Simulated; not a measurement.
**Br on Mg(0001), hcp start, 2x2 cell: work function, bands and core levels**

Aim: how the adsorbate changes the work function, the valence spectrum and the core levels in Br on Mg(0001), hcp start, 2x2 cell.

Method: DFT, PBE, plane-wave PAW, default files, scalar-relativistic.

Report form: the programs' logs are mostly left out.

## 1. The starting structure

The cell holds 17 atoms: 1 Br and 16 Mg. Its edges and angles: a = 6.380 Å, b = 6.380 Å, c = 24.535 Å, α = 90.0°, β = 90.0°, γ = 60.0°. It derives from Mg. How the cell was made: adsorbate; added: Br; site: hcp; coverage 0.25 monolayer; cell: 2x2; on one face. Regions: ad, 1 atom (1 Br); L1, 4 atoms (4 Mg); L2, 4 atoms (4 Mg); L3, 4 atoms (4 Mg); rest, 4 atoms (4 Mg). Vacuum lies along c.

## 2. Bands by layer

This is the main run. States are solved along the surface zone's path and weighed by where they lie along the normal, since photoemission sees the top layers. The cell holds 4 small cells, so the bands are unfolded.

input.yaml

```yaml
crystal:
  lattice:
    - [6.38, 0.0, 0.0]
    - [3.19, 5.5252420761, 0.0]
    - [0.0, 0.0, 24.535]
  atoms:
    - { symbol: Br, position: [0.3335544398, 0.3333280073, 0.7073042585] }
    - { symbol: Mg, position: [8.53611e-05, -1.8294e-06, 0.6194898803] }
    - { symbol: Mg, position: [0.5064143267, -0.0127057339, 0.6268864841] }
    - { symbol: Mg, position: [-0.0126240229, 0.5063413674, 0.6268856746] }
    - { symbol: Mg, position: [0.5064212963, 0.5063570503, 0.6268877064] }
    - { symbol: Mg, position: [0.8324044034, 0.3352379503, 0.5171810289] }
    - { symbol: Mg, position: [0.3333588825, 0.3333331711, 0.5207633458] }
    - { symbol: Mg, position: [0.8324096131, 0.8323849059, 0.5171827727] }
    - { symbol: Mg, position: [0.3352747612, 0.8323736319, 0.517178178] }
    - { symbol: Mg, position: [0.0, 0.0, 0.411453026] }
    - { symbol: Mg, position: [0.5, 0.0, 0.411453026] }
    - { symbol: Mg, position: [0.0, 0.5, 0.411453026] }
    - { symbol: Mg, position: [0.5, 0.5, 0.411453026] }
    - { symbol: Mg, position: [0.833333333, 0.333333333, 0.305685755] }
    - { symbol: Mg, position: [0.333333333, 0.333333333, 0.305685755] }
    - { symbol: Mg, position: [0.833333333, 0.833333333, 0.305685755] }
    - { symbol: Mg, position: [0.333333333, 0.833333333, 0.305685755] }
kpoints:
  mp_grid: { grid: [6, 6, 1] }
scf:
  occupations: { method: fermi_dirac, width: 0.05 }
  n_extra_bands: 24
hamiltonian:
  xc: pbe
  pseudopotentials: { kind: paw }
output:
  forces: true
  write_potential: true
  volumetric_format: []
  efg: { contact_densities: true }
  dos:
    projected:
      site_lists:
        adsorbate: [0]
        layer_1: [1, 2, 3, 4]
        layer_2: [5, 6, 7, 8]
        layer_3: [9, 10, 11, 12]
        other_layers: [13, 14, 15, 16]
    de: 0.05
    e_range: [-30, 12]
    method: { smearing: { sigma: 0.15, scheme: gaussian } }
  eigenstates:
    kpoints:
      - [0.33333333, -0.33333333, 0.0]
      - [0.25, -0.375, 0.0]
      - [0.16666667, -0.41666667, 0.0]
      - [0.08333333, -0.45833333, 0.0]
      - [0.0, 0.5, 0.0]
      - [-0.08333333, 0.45833333, 0.0]
      # [... 29 more points ...]
      - [0.25, 0.5, 0.0]
      - [0.29166667, -0.41666667, 0.0]
    e_range: [-8.0, 4.0]
    unfold:
      supercell_matrix: [[2, 0, 0], [0, 2, 0], [0, 0, 1]]
      layers:
        axis: 3
        edges: [0.142653, 0.429889, 0.429989, 0.573723, 0.573823, 0.870336]
efield:
  axis: 3
  dipole_correction: true
```

Launch:

```bash
$ dft run input.yaml --threads 8 --pin off --max-ram 20480MiB --backend cpu --events-out ev --progress --plain --runs-dir out
```

Wall time 50 s (8 threads of Intel Xeon Platinum 8375C at 2.90GHz (Ice Lake), shared host); peak memory 5.2 GiB.

This run has no spin polarisation although its electron count is odd.

This step gave:

```yaml
free_energy: -33563.7057 eV
energy_at_zero_smearing: -33563.6741 eV
smearing_term_ts: 0.06328 eV
fermi_energy: 0.4737 eV
symmetry_operations: 1
zero_of_energy: Fermi level
share_of_occupied_states_in_no_projected_shell: 0.2116 of the occupied states in the window
dos_at_the_fermi_level: 8.240 states/eV/cell
work_function_upper_face: 4.173 eV
work_function_lower_face: 3.774 eV
```

A(k,E), total over k along the path and E. Zero: Fermi level.

Ten even steps from '_' (0.0 eV⁻¹) to '@' (4.2 eV⁻¹), each cell a mean:
```
::..++::--++..__::--::......::----..::----::..--::..::**==--
--++++==##==::..____..------::______::==....--........--==--
**++--%%++____::..________________::::--::--..--====++====++
--::##**::..____::::..______..::::____..==--::--::::::::::--
--++==::__....______::::--::::..______..++----....__..==**--
--++++::....::______________________......==--::::==**++==--
@@%%--....____::..________________::..__..::::++++--....==@@
@@--::__..::__..::::..________..::____..::::--........++++@@
::--..::__....____..::::..::::..____..::__::--::--++**++**--
__::::....__..::________....______..::____::--++====**++..__
__..--......____::..____________::..____::..::####++::______
____::::......____..::::..::::::..____::..::--..____________
______--::..::..______......______..::....--..______________
______..--::__..::..____________::::....--::________________
________::::--..__..::::::::::::..__::::--..________________
__......::--::::::::..........::::--::--::::::::::........__
__________::==--::::::::::::::::..::==--..__________________
____________..------..________::----::______________________
______________..--::----------::--::________________________
__________________::------------____________________________
____________________________________________________________
____________________________________________________________
```
Columns: k along the path (Å⁻¹) from 0 to 3.11; rows upwards: E (eV) from -7.7 to 3.60.

A(k,E), top over k along the path and E. Zero: Fermi level.

Ten even steps from '0' (0.00 eV⁻¹) to '9' (1.12 eV⁻¹), each cell a mean:
```
215245102321123431233213212643
355573310023442111252141111343
653830032100000012222423445445
327421002311011231014323322224
353101100123333110013331111364
353211200000000000111332246553
963120121000000002201225541149
432012012211111120012231112554
221201100122222210120132356433
122220120001110001200226433211
012121002100000121002123321100
001202100122122210021220110011
111221220001110001211200000001
000122023100000122122000000210
321122311233333211222222222113
335775444444444454457877776543
222224553233333324553211112222
110011244410001354310000000001
000000012244444221000000000000
000000000122222200000000000000
000000000000000000000000000000
000000000000000000000000000000
```
Columns: k along the path (Å⁻¹) from 0 to 3.11; rows upwards: E (eV) from -7.7 to 3.60.

A(k,E), middle over k along the path and E. Zero: Fermi level.

Ten even steps from '0' (0.00 eV⁻¹) to '9' (2.06 eV⁻¹), each cell a mean:
```
113124000000000000111101101321
233253100000000000120010001232
532440000000000001121211123224
213410000100000010012111111212
223200000001111000013120000242
134100100000000000011211124321
462010010000000001101113321134
921001001100000010001221101239
120100000011111100010121123362
011010010000000000100132236510
012010001000000010001017762000
002101100011011100010130000000
000210110000000000100210000000
000121011000000011012200000000
000011100111111100112000000000
000002111100000011120000000000
000001210111111100210000000000
000000121000000012200000000000
000000013211111132000000000000
000000000233333300000000000000
000000000000000000000000000000
000000000000000000000000000000
```
Columns: k along the path (Å⁻¹) from 0 to 3.11; rows upwards: E (eV) from -7.7 to 3.60.

A(k,E), bottom over k along the path and E. Zero: Fermi level.

Ten even steps from '_' (0.00 eV⁻¹) to '@' (2.04 eV⁻¹), each cell a mean:
```
::..==..--++..__..::::______..::::__::::::::..::::..::**==--
::++==--**--::______..::----::______..--....--........--==::
++==--%%==____::..________________::::::::::..--==++++----==
::..##++::..____::::..______..::::____..--::::--::::..::..::
::====::__..________::::::::::..______..==----________--++::
--==--::......______________________......==::....--======--
@@##::....____....________________....__..::::====--....==@@
%%--::__..::____......________....____..::::::........++++%%
..::..::__..::____..........::..____..::__..--::--++**++++::
__........__..::________....______..::____..::++====++==..__
__..::......____::..__________..::..____..__::****==..______
____::::......____::--::::::::::..____::....--______________
______::::__....______......________::__..--..______________
________--::__..::..____________..::__..--..________________
________..::::____..............____..::::__________________
__________::::......____________..::..--____________________
____________::::......::::::::....::--..____________________
______________::----..________::--::..______________________
________________::..----------::::..________________________
__________________..::::::::::::____________________________
____________________________________________________________
____________________________________________________________
```
Columns: k along the path (Å⁻¹) from 0 to 3.11; rows upwards: E (eV) from -7.7 to 3.60.

Peaks of A(k,E) at the labelled points: for each region the eleven nearest the zero at most, each over 6 % of that point's highest, less those above the energy where the solved bands run out; weight and spread sum the levels within three half widths or 0.3 eV, so near peaks share levels. Peaks of the spectral function, the first 40 of 119 rows:

```csv
point,weight on,E (eV),A (1/eV),weight near the peak,rms spread of levels (eV)
K,total,-4.6,0.962,0.273,0.054
K,total,-3.96,0.921,0.264,0.063
K,total,-0.66,1.216,0.165,0
K,total,-0.26,10.97,2.914,0.022
K,total,0.38,9.418,2.539,0.027
K,total,0.66,1.975,2.03,0.102
K,total,1.6,4.021,1.173,0.071
K,total,2.24,6.865,1.764,0.017
K,total,2.72,1.329,0.339,0.072
K,total,2.86,1.111,0.585,0.158
K,total,3.24,3.36,1.015,0.072
K,top,-2.78,0.348,0.092,0.028
K,top,-2.4,0.249,0.056,0
K,top,-1.08,0.294,0.076,0.039
K,top,-0.66,0.591,0.13,0
K,top,-0.28,0.988,0.246,0.022
K,top,0.4,2.778,0.87,0.093
K,top,0.66,0.571,0.604,0.096
K,top,1.6,1.296,0.393,0.075
K,top,2.22,1.796,0.45,0.013
K,top,2.72,0.363,0.096,0.074
K,top,2.86,0.334,0.198,0.156
K,middle,-0.26,5.712,1.527,0.021
K,middle,0.38,1.72,0.445,0.028
K,middle,0.68,0.569,0.403,0.124
K,middle,1.6,1.176,0.369,0.079
K,middle,2.24,2.642,0.684,0.016
K,middle,2.72,0.408,0.113,0.075
K,middle,2.86,0.394,0.176,0.149
K,middle,3.24,0.979,0.288,0.069
K,bottom,-0.26,4.284,1.14,0.023
K,bottom,0.38,4.927,1.304,0.022
K,bottom,1.6,1.548,0.411,0.057
K,bottom,2.24,2.492,0.629,0.014
K,bottom,2.72,0.557,0.129,0.065
K,bottom,3.24,1.56,0.446,0.065
Γ,total,-5.94,3.829,0.942,0
Γ,total,-4.94,3.018,0.751,0
Γ,total,-4.26,1.3,0.909,0.133
Γ,total,-3.98,2.663,0.909,0.133
```

The DOS has structure finer than the step of the table below, so its rows give means over 1 eV, whole bins alone (the curve runs from -17.9 to 4.12 eV). Peaks (eV: height): total -4.4: 11.7, -0.8: 10.8, 2.3: 11.7, 2.9: 11.6; Mg 3s -3.8: 5.48, -2.9: 5.02, -2.5: 5.19, -1.7: 6.23; Mg 3p* -0.2: 6.29, 1.6: 9.10, 2.3: 9.72, 2.9: 10.5; Br 4p -4.4: 7.40; Br 4s -15.9: 6.62.

* holds the states left over by the projection beside any projected weight of its own. DOS against E, zero at the Fermi level; means over each step; values in states/eV/cell:

```csv
E (eV),total,Mg 3s,Mg 3p*,Br 4p,Br 4s
-17,0,0,0,0,0
-16,2.00,0.0905,3.9e-5,0.00361,1.90
-15,0.00114,5.2e-5,0,0,0.00108
-14,0,0,0,0,0
-13,0,0,0,0,0
-12,0,0,0,0,0
-11,0,0,0,0,0
-10,0,0,0,0,0
-9,0,0,0,0,0
-8,0,0,0,0,0
-7,0.211,0.205,9.6e-4,0.00351,9.3e-4
-6,2.40,2.18,0.0227,0.176,0.0182
-5,5.25,3.33,0.0957,1.79,0.0287
-4,6.98,3.84,0.269,2.86,0.00193
-3,5.10,4.11,0.560,0.430,0.00427
-2,6.43,4.76,1.43,0.237,0.00955
-1,6.92,3.42,3.36,0.132,0.00741
0,7.31,2.19,5.03,0.0878,0.00619
1,7.83,2.32,5.44,0.0671,0.00444
2,9.73,1.59,8.08,0.0534,0.00379
3,9.63,0.978,8.60,0.0434,0.00325
```

Sums over each group's atoms; a table of it gives point samples, which can step over narrow peaks. Table of DOS of the group by E, zero at the Fermi level; values in states/eV:

```csv
E (eV),other layers: Mg 3s,layer 3: Mg 3s,layer 2: Mg 3s,layer 1: Mg 3s,adsorbate: Br 4p,adsorbate: Br 4s
-17,0,0,0,0,0,0
-16,2.2e-6,3.7e-5,6.8e-4,0.193,0.00772,4.06
-15,0,0,0,0,0,0
-14,0,0,0,0,0,0
-13,0,0,0,0,0,0
-12,0,0,0,0,0,0
-11,0,0,0,0,0,0
-10,0,0,0,0,0,0
-9,0,0,0,0,0,0
-8,0,0,0,0,0,0
-7,9.8e-4,0.00346,0.00369,0.00123,1.5e-4,4.3e-5
-6,0.255,0.547,0.546,0.364,0.0979,0.0131
-5,0.707,0.977,0.987,1.18,1.43,0.0281
-4,0.952,1.08,1.16,0.281,1.29,8.8e-4
-3,1.45,1.15,1.27,0.962,0.439,0.00345
-2,1.19,0.824,0.969,1.04,0.215,0.00625
-1,0.908,0.868,0.831,0.941,0.0936,0.00277
0,0.653,0.669,0.684,0.682,0.0846,0.00607
1,0.835,0.767,0.721,0.868,0.0773,0.00680
2,0.366,0.387,0.430,0.360,0.0493,0.00369
3,0.222,0.122,0.129,0.299,0.0482,0.00425
```

Simulated valence spectra by photon energy, shown to 13 eV, since a deeper line would dwarf them at some energies; the 100 % can be that line's tail at the edge; this run's widths, added to any smearing of the DOS itself: Gaussian 0.2 eV, Lorentzian 0.1 eV. The intensity by binding energy, zero at the Fermi level; values in % of the maximum within 13 eV:

```csv
binding energy (eV),21.2 eV,40.8 eV,1253.6 eV,1486.7 eV,5950 eV
-1.0,0.0963,0.159,0.191,0.192,0.237
-0.5,0.157,0.303,0.357,0.359,0.447
0.0,1.41,4.03,4.52,4.52,5.72
0.5,2.60,6.45,7.19,7.20,9.04
1.0,3.12,8.13,10.4,10.5,13.6
1.5,5.36,10.6,14.9,15.1,19.7
2.0,5.43,9.88,13.7,13.9,17.8
2.5,6.89,11.2,15.6,15.8,20.2
3.0,9.63,13.3,18.1,18.3,22.5
3.5,15.5,17.6,20.6,20.8,23.5
4.0,33.9,34.9,38.3,38.5,41.0
4.5,85.5,86.2,86.9,86.9,87.7
5.0,29.2,32.3,35.3,35.4,38.9
5.5,11.1,14.0,17.1,17.3,21.0
6.0,3.33,5.04,7.27,7.36,9.60
6.5,1.14,2.03,3.49,3.55,4.83
7.0,0.316,0.401,0.527,0.532,0.658
7.5,0.194,0.230,0.279,0.282,0.340
8.0,0.138,0.162,0.197,0.199,0.244
8.5,0.104,0.123,0.152,0.153,0.194
9.0,0.0819,0.0977,0.124,0.125,0.165
9.5,0.0662,0.0803,0.106,0.107,0.149
10.0,0.0546,0.0680,0.0939,0.0958,0.141
10.5,0.0459,0.0592,0.0870,0.0891,0.140
11.0,0.0392,0.0529,0.0841,0.0866,0.145
11.5,-,0.0488,0.0851,0.0881,0.159
12.0,-,0.0466,0.0908,0.0945,0.182
12.5,-,0.0467,0.103,0.108,0.221
```

Maxima picked by a test of local sharpness, so broad peaks and shoulders can be missing; peaks within 0.45 eV of a curve's cut are left out. Valence peaks, by row:

```csv
photon energy (eV),binding energy (eV),height (% of the maximum within 13 eV),main shell,its share (%)
21.2,4.35,100,Br 4p,98.91
21.2,1.7,5.914,Br 4p,73.66
21.2,0.75,4.035,Br 4p,69.97
40.8,15.9,27.18,Br 4s,96.84
40.8,4.4,100,Br 4p,94.63
40.8,2.5,11.29,Br 4p,48.33
40.8,1.7,11.92,Mg 3s,55.55
40.8,0.8,10.24,Mg 3s,50.66
40.8,0.2,6.786,Mg 3s,41.45
1254,15.9,111,Br 4s,99.26
1254,4.4,100,Br 4p,90.93
1254,3.15,19.04,Br 4p,49.76
1254,2.5,15.73,Mg 3s,64.41
1254,1.7,16.82,Mg 3s,72.97
1254,0.8,12.37,Mg 3s,73.04
1254,0.2,7.599,Mg 3s,70.46
1487,15.9,118.5,Br 4s,99.32
1487,4.4,100,Br 4p,90.79
1487,3.15,19.22,Mg 3s,49.92
1487,2.5,15.92,Mg 3s,64.89
1487,1.7,17.02,Mg 3s,73.48
1487,0.8,12.44,Mg 3s,73.9
1487,0.2,7.603,Mg 3s,71.68
5950,15.9,294.3,Br 4s,99.68
5950,4.4,100,Br 4p,87.14
5950,3.1,23.18,Mg 3s,61.51
5950,2.5,20.32,Mg 3s,71.9
5950,1.7,22.22,Mg 3s,79.19
5950,0.8,15.95,Mg 3s,80.37
5950,0.2,9.617,Mg 3s,79.33
```

From the Fermi level. The planar mean, electrostatic potential by z:

```csv
z (Å),"planar mean, electrostatic potential (eV)"
0.0,4.00
0.5,3.92
1.0,3.84
1.5,3.77
2.0,3.77
2.5,3.77
3.0,3.77
3.5,3.77
4.0,3.76
4.5,3.73
5.0,3.63
5.5,3.33
6.0,2.49
6.5,0.289
7.0,-5.31
7.5,-11.9
8.0,-5.17
8.5,0.138
9.0,0.586
9.5,-3.54
10.0,-11.4
10.5,-6.89
11.0,-0.328
11.5,0.906
12.0,-1.96
12.5,-10.2
13.0,-8.97
13.5,-1.19
14.0,0.979
14.5,-0.918
15.0,-8.24
15.5,-10.9
16.0,-3.12
16.5,0.334
17.0,-0.827
17.5,-0.910
18.0,1.91
18.5,3.72
19.0,4.07
19.5,4.15
20.0,4.17
20.5,4.17
21.0,4.17
21.5,4.17
22.0,4.17
22.5,4.17
23.0,4.17
23.5,4.17
24.0,4.09
```

[end of part 1 of 2]

[Logs are printed without paths, hosts, clocks, repeated set-up lines and the standing remarks that a program may print on its own settings, such as how far it seeks lower states.]

[Hosts, paths, dates, database ids (printed as entryN), source tags and the programs' standing remarks are cut or masked in the printed files.]

[Maps of the electrostatic potential energy from the program leave out the sawtooth potential of an applied field or a dipole correction, so their vacuum need not be flat; work functions include it.]
